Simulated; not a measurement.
# 1T-CaF2 bilayer (AB) in a perpendicular field, part 3 of 4

Wanted: the out-of-plane response of the 1T-CaF2 bilayer (AB). A positive field points along +c.

Plane-wave DFT, PBE-D4, built-in PAW (the session's first sound run).

So far, equivalent conductor thickness p/(ε₀AE) (Å): step 9 (response, atoms held) 3.88.

## Step 10: Relaxing in the field, field 0.1 V/Å

This step: plane-wave DFT, PBE-D4, built-in PAW.

Now the atoms may follow the field. A weak field makes forces of meV/Å to tens of meV/Å, so the force tolerance is set well below the usual one.

Input file input.yaml:

```yaml
crystal:
  lattice:
    - [3.7236034674, 0.0, 0.0]
    - [-1.8618017337, 3.2247351964, 0.0]
    - [0.0, 0.0, 23.0789866196]
  atoms:
    - { symbol: F, position: [0.6666666667, 0.3333333333, 0.3899651292] }
    - { symbol: Ca, position: [0.0, 0.0, 0.4285216591] }
    - { symbol: F, position: [0.3333333333, 0.6666666667, 0.4659539422] }
    - { symbol: F, position: [0.0, 0.0, 0.5340460578] }
    - { symbol: Ca, position: [0.3333333333, 0.6666666667, 0.5714783409] }
    - { symbol: F, position: [0.6666666667, 0.3333333333, 0.6100348708] }
kpoints:
  mp_grid: { grid: [12, 12, 1] }
hamiltonian:
  xc: pbe
  dispersion: d4
scf:
  occupations: { method: fermi_dirac, width: 0.02585 }
  convergence: { dr2_threshold: 1.0e-10 }
efield:
  axis: 3
  dipole_correction: true
  ramp_position: 0.97
  ramp_width: 0.06
  amplitude: 0.1
relax:
  f_tol: 0.001
  max_steps: 60
output:
  write_potential: true
  write_density: true
  volumetric_format: npy
```

Launch:

```
$ dft run input.yaml --threads 4 --pin off --max-ram 6144MiB --backend cpu --events-out ev --progress --plain --runs-dir out
```

Numbers of over 12 decimals in the logs are rounded to 6 here.

The log of the run:

```text
[...]
Crystal: 6 atoms, lattice volume = 277.124 Å³
Basis set: ecut = 420 eV, 5441 PW (Γ), exchange–correlation on 50×50×320 points (8 copies of the dense FFT grid, shifted against one another)
Bands: 30, of which v1, the nominal top of the filled ones, is band 24 counted from 1 (23 counted from 0)
Symmetry: 6 space group operations
k-points: 19 of 144 (time reversal used)
[...]
SCF iter   1: F=—  HF=-6882.705495 eV  |F-HF|=—  |Δ(HF+E_count)|=         —  Δρ=6.15e-2  dr2=1.05e1  ethr=3.10e-3  p=0.047 e·Å  D=3.07e-2 V/Å  ΔV_dip=-0.71 eV  dr2_dipole=6.32e-4  V_vac-E_F(+/−)=9.91/8.55 eV  ⟨swp⟩=13.9  Hψ=3932  notcnv=0
[...]
SCF iter  12: F=-6879.576607 eV  HF=-6879.576607 eV  |F-HF|=1.34e-10  |Δ(HF+E_count)|=  2.30e-10  Δρ=1.94e-7  dr2=6.14e-11  ethr=1.00e-12  p=0.026 e·Å  D=1.68e-2 V/Å  ΔV_dip=-0.39 eV  dr2_dipole=3.13e-13  V_vac-E_F(+/−)=5.79/4.11 eV  ⟨swp⟩=7.0  Hψ=3065  notcnv=0
SCF 1 converged in 12 iterations: F = -6879.576607 eV  dr2 = 6.14e-11
[...]
relax step   1: F+E_penalty+E_count = -6879.57660674 eV  Δ(F+E_penalty+E_count) = +0.000e0 eV  max|allowed force component| = 9.915e-2 eV/Å  Δτ_max = 0.0000 Å  (12 SCF iters, accepted)
[...]
SCF iter   8: F=-6879.577384 eV  HF=-6879.577384 eV  |F-HF|=1.11e-10  |Δ(HF+E_count)|=  3.27e-10  Δρ=2.26e-7  dr2=5.19e-11  ethr=1.00e-12  p=0.047 e·Å  D=3.04e-2 V/Å  ΔV_dip=-0.70 eV  dr2_dipole=2.20e-14  V_vac-E_F(+/−)=5.62/4.25 eV  ⟨swp⟩=5.7  Hψ=3344  notcnv=0
SCF 2 converged in 8 iterations: F = -6879.577384 eV  dr2 = 5.19e-11
relax step   2: F+E_penalty+E_count = -6879.57738378 eV  Δ(F+E_penalty+E_count) = -7.770e-4 eV  max|allowed force component| = 2.266e-2 eV/Å  Δτ_max = 0.0073 Å  (8 SCF iters, accepted)
SCF iter   1: F=—  HF=-6879.577809 eV  |F-HF|=—  |Δ(HF+E_count)|=         —  Δρ=7.42e-5  dr2=5.50e-5  ethr=1.73e-6  p=0.047 e·Å  D=3.04e-2 V/Å  ΔV_dip=-0.70 eV  dr2_dipole=2.06e-5  V_vac-E_F(+/−)=5.62/4.25 eV  ⟨swp⟩=2.4  Hψ=1198  notcnv=0  defer=33
[...]
SCF iter   7: F=-6879.577444 eV  HF=-6879.577444 eV  |F-HF|=2.00e-11  |Δ(HF+E_count)|=  2.46e-10  Δρ=2.26e-7  dr2=7.59e-11  ethr=1.00e-12  p=0.042 e·Å  D=2.77e-2 V/Å  ΔV_dip=-0.64 eV  dr2_dipole=4.59e-15  V_vac-E_F(+/−)=5.65/4.23 eV  ⟨swp⟩=7.0  Hψ=3097  notcnv=0
SCF 3 converged in 7 iterations: F = -6879.577444 eV  dr2 = 7.59e-11
relax step   3: F+E_penalty+E_count = -6879.57744407 eV  Δ(F+E_penalty+E_count) = -6.029e-5 eV  max|allowed force component| = 7.649e-4 eV/Å  Δτ_max = 0.0019 Å  (7 SCF iters, accepted)
[...]
the band table was solved once a step of the walk had ended and its energy, with any forces and stress, was formed, with the checks that follow a solve (3754 applications of the Hamiltonian). They found nothing against the state; the energy, forces and stress were not computed again (output.eigenvalues in the input reference)
[...]
SCF converged after 7 iterations
Free energy (F): -6879.577444 eV
[...]
Internal energy: -6879.577444 eV  (E = F + TS)
E sigma→0 (E₀):  -6879.577444 eV
Fermi energy:    -1.494958 eV
Dipole field:    D = 0.027733 V/Å  (p = 0.042472 e·Å, saw-weighted, corrected)
Work function:   not extracted (applied field tilts the vacuum); planar V_es + V_field profile in the machine report
[...]
--- Forces (eV/Å), atoms counted from 1 ---
  atom   1  F     -0.00000000    -0.00000000     0.00018758
  atom   2  Ca    -0.00000000     0.00000000     0.00004424
  atom   3  F      0.00000000     0.00000000    -0.00076667
  atom   4  F      0.00000000    -0.00000000    -0.00023299
  atom   5  Ca     0.00000000    -0.00000000     0.00034100
  atom   6  F     -0.00000000     0.00000000     0.00041597
  max |Σ_I F_I| component: 1.09e-5 eV/Å
--- Band table (eV; the first three rows and the last of 19) ---
  k-point 0: bands = [... 20 lower, -5.4123, -5.2676, -5.2244, -5.2244, 1.9322, 2.3624, 3.2547, 3.9088, ... 2 higher]
  k-point 1: bands = [... 20 lower, -5.4350, -5.2389, -5.2313, -5.2173, 2.0620, 2.4610, 3.3576, 3.9090, ... 2 higher]
  k-point 2: bands = [... 20 lower, -5.4190, -5.2576, -5.2081, -5.1677, 2.4138, 2.7441, 3.6520, 3.7987, ... 2 higher]
  k-point 18: bands = [... 20 lower, -5.3019, -5.2987, -5.2755, -5.1011, 3.6665, 4.0162, 4.0168, 4.3231, ... 2 higher]
--- Relaxed structure (3 steps of the walk, 3 accepted, 0 SCFs on fresh bases) ---
  F+E_penalty+E_count = -6879.57744407 eV   max|allowed force component| = 7.649e-4 eV/Å
  atoms:
    - { symbol: F, position: [0.666667, 0.333333, 0.389773] }
    - { symbol: Ca, position: [1.9081257180918493e-19, 0, 0.428762] }
    - { symbol: F, position: [0.333333, 0.666667, 0.465891] }
    - { symbol: F, position: [0, 0, 0.533985] }
    - { symbol: Ca, position: [0.333333, 0.666667, 0.571733] }
    - { symbol: F, position: [0.666667, 0.333333, 0.609857] }
```

It took 7 s on 4 threads of Intel Xeon Platinum 8488C (Sapphire Rapids), shared host; peak memory 0.61 GiB.

The steps of the relaxation:

```csv
step,energy less that of the first step (eV),largest force component (eV/Å)
1,0.0000,0.0992
2,-0.0008,0.0227
3,-0.0008,0.0008
```

Forces are held to the 6 operations that the run works with; a distortion that breaks them can't arise in this run.

Final coordinates:

```xyz
6
Lattice="3.7236 0.0000 0.0000 -1.8618 3.2247 0.0000 0.0000 0.0000 23.0790" Properties=species:S:1:pos:R:3
F     1.8618    1.0749    8.9956
Ca    0.0000    0.0000    9.8954
F     0.0000    2.1498   10.7523
F     0.0000    0.0000   12.3238
Ca    0.0000    2.1498   13.1950
F     1.8618    1.0749   14.0749
```

This step gave:

* gap on the k-mesh: 6.949 eV
* dipole along the normal: 0.04247 e·Å

The relaxation took 3 steps and lowered the energy by 8.4e-4 eV; the largest force on the free atoms ends at 7.6e-4 eV/Å.

The dipole is 0.0425 e·Å, and the gap on the mesh 6.949 eV.

## Step 11: Field on, atoms free, field -0.1 V/Å

The opposite sign, again from the field-free geometry; the difference of the two cancels what relaxes without a field.

Changes to input.yaml since step 10:

```diff
@@ -25,3 +25,3 @@
   ramp_width: 0.06
-  amplitude: 0.1
+  amplitude: -0.1
 relax:
```

The log of the run:

```text
[...]
Crystal: 6 atoms, lattice volume = 277.124 Å³
Basis set: ecut = 420 eV, 5441 PW (Γ), exchange–correlation on 50×50×320 points (8 copies of the dense FFT grid, shifted against one another)
Bands: 30, of which v1, the nominal top of the filled ones, is band 24 counted from 1 (23 counted from 0)
Symmetry: 6 space group operations
k-points: 19 of 144 (time reversal used)
[...]
F+E_penalty+E_count = -6879.57744407 eV   max|allowed force component| = 7.648e-4 eV/Å
  atoms:
    - { symbol: F, position: [0.666667, 0.333333, 0.390143] }
    - { symbol: Ca, position: [-2.0221652832452016e-19, 0, 0.428267] }
    - { symbol: F, position: [0.333333, 0.666667, 0.466015] }
    - { symbol: F, position: [0, 0, 0.534109] }
    - { symbol: Ca, position: [0.333333, 0.666667, 0.571238] }
    - { symbol: F, position: [0.666667, 0.333333, 0.610227] }
[key lines of the parts left out:]
SCF converged after 7 iterations
Free energy (F): -6879.577444 eV
Fermi energy:    -1.494958 eV
Dipole field:    D = -0.027733 V/Å  (p = -0.042472 e·Å, saw-weighted, corrected)
```

Elapsed: 7 s, on 4 threads; peak memory 0.62 GiB.

The steps of the relaxation:

```csv
step,energy less that of the first step (eV),largest force component (eV/Å)
1,0.0000,0.0992
2,-0.0008,0.0227
3,-0.0008,0.0008
```

Forces are held to the 6 operations that the run works with; a distortion that breaks them can't arise in this run.

Final coordinates:

```xyz
6
Lattice="3.7236 0.0000 0.0000 -1.8618 3.2247 0.0000 0.0000 0.0000 23.0790" Properties=species:S:1:pos:R:3
F     1.8618    1.0749    9.0041
Ca    0.0000    0.0000    9.8840
F     0.0000    2.1498   10.7552
F     0.0000    0.0000   12.3267
Ca    0.0000    2.1498   13.1836
F     1.8618    1.0749   14.0834
```

Numbers from this step:

| Item | Value |
| --- | --- |
| dipole along the normal | -0.04247 e·Å |

The relaxation took 3 steps and lowered the energy by 8.4e-4 eV; the largest force on the free atoms ends at 7.6e-4 eV/Å.

The dipole is -0.0425 e·Å, and the gap on the mesh 6.949 eV.

## Step 12: Response, atoms relaxed

This step: plane-wave DFT, PBE-D4, built-in PAW; response to a field along the normal, atoms relaxed.

The same analysis on the two relaxed runs holds the ionic part too; their mesh is coarser, so small differences from the held value can come from that.

Numbers from this step:

```yaml
equivalent_conductor_thickness_p_eps_0ae: 6.400 Å
```

The dipole of the cell by applied field:

```csv
applied field (V/Å),dipole of the cell (e·Å)
-0.1000,-0.0425
0.1000,0.0425
```

Local field over the applied field, running mean. From the potentials at -0.1 and 0.1 V/Å; running mean over 2.5 Å. The local field over applied field by z:

z (Å), local field over applied field and a bar from the least value:
```
      4.5      1.000 ##############################
      5.0      1.000 ##############################
      5.5      0.998 ##############################
      6.0      0.994 ##############################
      6.5      0.976 #############################
      7.0      0.874 ###########################
      7.5      0.757 #########################
      8.0      0.971 #############################
      8.5      0.554 ####################
      9.0     -0.118 #####
      9.5     -0.097 ######
     10.0      0.051 #########
     10.5     -0.327 
     11.0      0.092 ##########
     11.5      0.786 #########################
     12.0      0.243 #############
     12.5     -0.347 
     13.0      0.010 ########
     13.5     -0.033 #######
     14.0     -0.177 ####
     14.5      0.428 #################
     15.0      0.987 ##############################
     15.5      0.787 #########################
     16.0      0.829 ##########################
     16.5      0.969 #############################
     17.0      0.992 ##############################
     17.5      0.998 ##############################
     18.0      0.999 ##############################
     18.5      1.000 ##############################
     19.0      1.000 ##############################
```

Electrons, planar mean, per unit field. The induced electron density by z:

z (Å), induced electron density (e/Å³ per V/Å) and a bar from the least value:
```
      5.5      0.000 ################
      6.0      0.000 ################
      6.5      0.000 ################
      7.0      0.000 ################
      7.5      0.001 #################
      8.0      0.006 #################
      8.5      0.041 #######################
      9.0     -0.017 #############
      9.5     -0.096 
     10.0      0.022 ####################
     10.5      0.065 ###########################
     11.0     -0.012 ##############
     11.5     -0.001 ################
     12.0      0.015 ###################
     12.5     -0.053 #######
     13.0     -0.040 ##########
     13.5      0.081 ##############################
     14.0      0.048 ########################
     14.5     -0.049 ########
     15.0     -0.008 ###############
     15.5     -0.002 ################
     16.0      0.000 ################
     16.5      0.000 ################
     17.0      0.000 ################
     17.5      0.000 ################
```

The induced dipole is that of a conductor 6.40 Å thick.

## Step 13: Same geometry, cutoff 420 eV, functional LDA

This step: plane-wave DFT, LDA, built-in PAW.

The geometry is kept and the functional is LDA; other changes against the main runs: SCF threshold 1.0e-10 → 1.0e-09 eV, k-mesh 18×18×1 → 6×6×1 and no dispersion term, which doesn't act on the electrons.

Changes to input.yaml since step 11:

```diff
@@ -13,9 +13,8 @@
 kpoints:
-  mp_grid: { grid: [12, 12, 1] }
+  mp_grid: { grid: [6, 6, 1] }
 hamiltonian:
-  xc: pbe
-  dispersion: d4
+  xc: lda
 scf:
   occupations: { method: fermi_dirac, width: 0.02585 }
-  convergence: { dr2_threshold: 1.0e-10 }
+  convergence: { dr2_threshold: 1.0e-09 }
 efield:
@@ -25,6 +24,3 @@
   ramp_width: 0.06
-  amplitude: -0.1
-relax:
-  f_tol: 0.001
-  max_steps: 60
+  amplitude: 0.1
 output:
```

The log of the run:

```text
[...]
Crystal: 6 atoms, lattice volume = 277.124 Å³
Basis set: ecut = 420 eV, 5441 PW (Γ)
Bands: 30, of which v1, the nominal top of the filled ones, is band 24 counted from 1 (23 counted from 0)
Symmetry: 6 space group operations
k-points: 7 of 36 (time reversal used)
[...]
SCF iter   1: F=—  HF=-6735.154294 eV  |F-HF|=—  |Δ(HF+E_count)|=         —  Δρ=5.38e-2  dr2=8.54e0  ethr=3.10e-3  p=0.047 e·Å  D=3.07e-2 V/Å  ΔV_dip=-0.71 eV  dr2_dipole=6.17e-4  V_vac-E_F(+/−)=10.15/8.79 eV  ⟨swp⟩=14.7  Hψ=1621  notcnv=0
[...]
SCF iter  11: F=-6732.399886 eV  HF=-6732.399886 eV  |F-HF|=4.46e-11  |Δ(HF+E_count)|=   1.30e-9  Δρ=2.81e-7  dr2=1.37e-10  ethr=2.08e-12  p=0.026 e·Å  D=1.69e-2 V/Å  ΔV_dip=-0.39 eV  dr2_dipole=5.92e-15  V_vac-E_F(+/−)=6.17/4.50 eV  ⟨swp⟩=15.6  Hψ=896  notcnv=0
SCF 1 converged in 11 iterations: F = -6732.399886 eV  dr2 = 1.37e-10
[...]
SCF converged after 11 iterations
Free energy (F): -6732.399886 eV
[...]
Internal energy: -6732.399886 eV  (E = F + TS)
E sigma→0 (E₀):  -6732.399886 eV
Fermi energy:    -1.908608 eV
Dipole field:    D = 0.016934 V/Å  (p = 0.025935 e·Å, saw-weighted, corrected)
Work function:   not extracted (applied field tilts the vacuum); planar V_es + V_field profile in the machine report
[...]
--- Band table (eV; the first three rows and the last of 7) ---
  k-point 0: bands = [... 20 lower, -5.8205, -5.6128, -5.5700, -5.5700, 1.4794, 2.1314, 3.0564, 3.5373, ... 2 higher]
  k-point 1: bands = [... 20 lower, -5.8210, -5.6090, -5.5739, -5.5092, 1.9959, 2.5178, 3.1938, 3.4797, ... 2 higher]
  k-point 2: bands = [... 20 lower, -5.7435, -5.6909, -5.6082, -5.3744, 2.8569, 3.0629, 3.3006, 3.5877, ... 2 higher]
  k-point 6: bands = [... 20 lower, -5.7043, -5.6896, -5.6183, -5.4393, 3.0660, 3.4404, 3.5589, 3.8519, ... 2 higher]
```

It took 1.5 s on 4 threads; peak memory 0.53 GiB; 5.4 s of CPU time.

Numbers from this step:

| Property | Result |
| --- | --- |
| dipole along the normal | 0.02593 e·Å |

The dipole is 0.0259 e·Å.

## Step 14: Same geometry, cutoff 420 eV, functional LDA (run 2)

The same run in the opposite field.

Changes to input.yaml since step 13:

```diff
@@ -24,3 +24,3 @@
   ramp_width: 0.06
-  amplitude: 0.1
+  amplitude: -0.1
 output:
```

The log of the run:

```text
[...]
Crystal: 6 atoms, lattice volume = 277.124 Å³
Basis set: ecut = 420 eV, 5441 PW (Γ)
Bands: 30, of which v1, the nominal top of the filled ones, is band 24 counted from 1 (23 counted from 0)
Symmetry: 6 space group operations
k-points: 7 of 36 (time reversal used)
[...]
k-point 0: bands = [... 20 lower, -5.8205, -5.6128, -5.5700, -5.5700, 1.4794, 2.1314, 3.0554, 3.5369, ... 2 higher]
  k-point 1: bands = [... 20 lower, -5.8210, -5.6090, -5.5739, -5.5092, 1.9959, 2.5178, 3.1938, 3.4787, ... 2 higher]
  k-point 2: bands = [... 20 lower, -5.7435, -5.6909, -5.6082, -5.3744, 2.8569, 3.0629, 3.3006, 3.5877, ... 2 higher]
  k-point 6: bands = [... 20 lower, -5.7043, -5.6896, -5.6183, -5.4393, 3.0660, 3.4404, 3.5589, 3.8519, ... 2 higher]
[key lines of the parts left out:]
SCF converged after 11 iterations
Free energy (F): -6732.399886 eV
Fermi energy:    -1.908601 eV
Dipole field:    D = -0.016934 V/Å  (p = -0.025934 e·Å, saw-weighted, corrected)
```

It took 1.5 s on 4 threads; peak memory 0.53 GiB.

The dipole is -0.0259 e·Å.

## Step 15: Response at this level

This step: plane-wave DFT, LDA, built-in PAW; response to a field along the normal, atoms held.

The two signs of the field give the slope at this level.

This step gave:

* equivalent conductor thickness p/(ε₀AE): 3.908 Å

The induced dipole is that of a conductor 3.91 Å thick.

## Step 16: Same geometry, cutoff 420 eV, functional PBE

This step: plane-wave DFT, PBE, built-in PAW.

The geometry is kept and the functional is PBE; other changes against the main runs: SCF threshold 1.0e-10 → 1.0e-09 eV, k-mesh 18×18×1 → 6×6×1 and no dispersion term, which doesn't act on the electrons.

Changes to input.yaml since step 14:

```diff
@@ -15,3 +15,3 @@
 hamiltonian:
-  xc: lda
+  xc: pbe
 scf:
@@ -24,3 +24,3 @@
   ramp_width: 0.06
-  amplitude: -0.1
+  amplitude: 0.1
 output:
```

The log of the run:

```text
[...]
Crystal: 6 atoms, lattice volume = 277.124 Å³
Basis set: ecut = 420 eV, 5441 PW (Γ)
Bands: 30, of which v1, the nominal top of the filled ones, is band 24 counted from 1 (23 counted from 0)
Symmetry: 6 space group operations
k-points: 7 of 36 (time reversal used)
[...]
k-point 0: bands = [... 20 lower, -5.4418, -5.2339, -5.1923, -5.1923, 1.8723, 2.4135, 3.1333, 3.8930, ... 2 higher]
  k-point 1: bands = [... 20 lower, -5.4451, -5.2308, -5.1977, -5.1336, 2.3354, 2.8169, 3.5363, 3.7765, ... 2 higher]
  k-point 2: bands = [... 20 lower, -5.3612, -5.3166, -5.2288, -5.0042, 3.3095, 3.5309, 3.7108, 4.0321, ... 2 higher]
  k-point 6: bands = [... 20 lower, -5.3309, -5.3063, -5.2367, -5.0663, 3.6630, 3.9525, 4.0476, 4.3002, ... 2 higher]
[key lines of the parts left out:]
SCF converged after 11 iterations
Free energy (F): -6879.127824 eV
Fermi energy:    -1.526601 eV
Dipole field:    D = 0.016803 V/Å  (p = 0.025734 e·Å, saw-weighted, corrected)
```

Elapsed: 1.5 s, on 4 threads; peak memory 0.55 GiB.

The dipole is 0.0257 e·Å.

## Step 17: Same geometry, cutoff 420 eV, functional PBE (run 2)

The same run in the opposite field.

Changes to input.yaml since step 16:

```diff
@@ -24,3 +24,3 @@
   ramp_width: 0.06
-  amplitude: 0.1
+  amplitude: -0.1
 output:
```

The log of the run:

```text
[...]
Crystal: 6 atoms, lattice volume = 277.124 Å³
Basis set: ecut = 420 eV, 5441 PW (Γ)
Bands: 30, of which v1, the nominal top of the filled ones, is band 24 counted from 1 (23 counted from 0)
Symmetry: 6 space group operations
k-points: 7 of 36 (time reversal used)
[...]
k-point 0: bands = [... 20 lower, -5.4418, -5.2339, -5.1924, -5.1924, 1.8724, 2.4134, 3.1321, 3.8927, ... 2 higher]
  k-point 1: bands = [... 20 lower, -5.4451, -5.2308, -5.1977, -5.1336, 2.3355, 2.8168, 3.5350, 3.7765, ... 2 higher]
  k-point 2: bands = [... 20 lower, -5.3612, -5.3166, -5.2288, -5.0043, 3.3096, 3.5309, 3.7108, 4.0321, ... 2 higher]
  k-point 6: bands = [... 20 lower, -5.3308, -5.3063, -5.2367, -5.0663, 3.6630, 3.9526, 4.0475, 4.3001, ... 2 higher]
[key lines of the parts left out:]
SCF converged after 11 iterations
Free energy (F): -6879.127825 eV
Fermi energy:    -1.526570 eV
Dipole field:    D = -0.016805 V/Å  (p = -0.025736 e·Å, saw-weighted, corrected)
```

It took 1.5 s on 4 threads; peak memory 0.54 GiB; 5.4 s of CPU time.

The dipole is -0.0257 e·Å.

## Step 18: Response at this level

This step: plane-wave DFT, PBE, built-in PAW; response to a field along the normal, atoms held.

The induced dipole is that of a conductor 3.88 Å thick.

(Part 3 of 4 ends here.)

[Logs are printed without paths, hosts, clocks, repeated set-up lines and the standing remarks that a program may print on its own settings, such as how far it seeks lower states.]

[Hosts, paths, dates, database ids (printed as entryN), source tags and the programs' standing remarks are cut or masked in the printed files.]

[Maps of the electrostatic potential energy from the program leave out the sawtooth potential of an applied field or a dipole correction, so their vacuum need not be flat; planar profiles and work functions include it.]
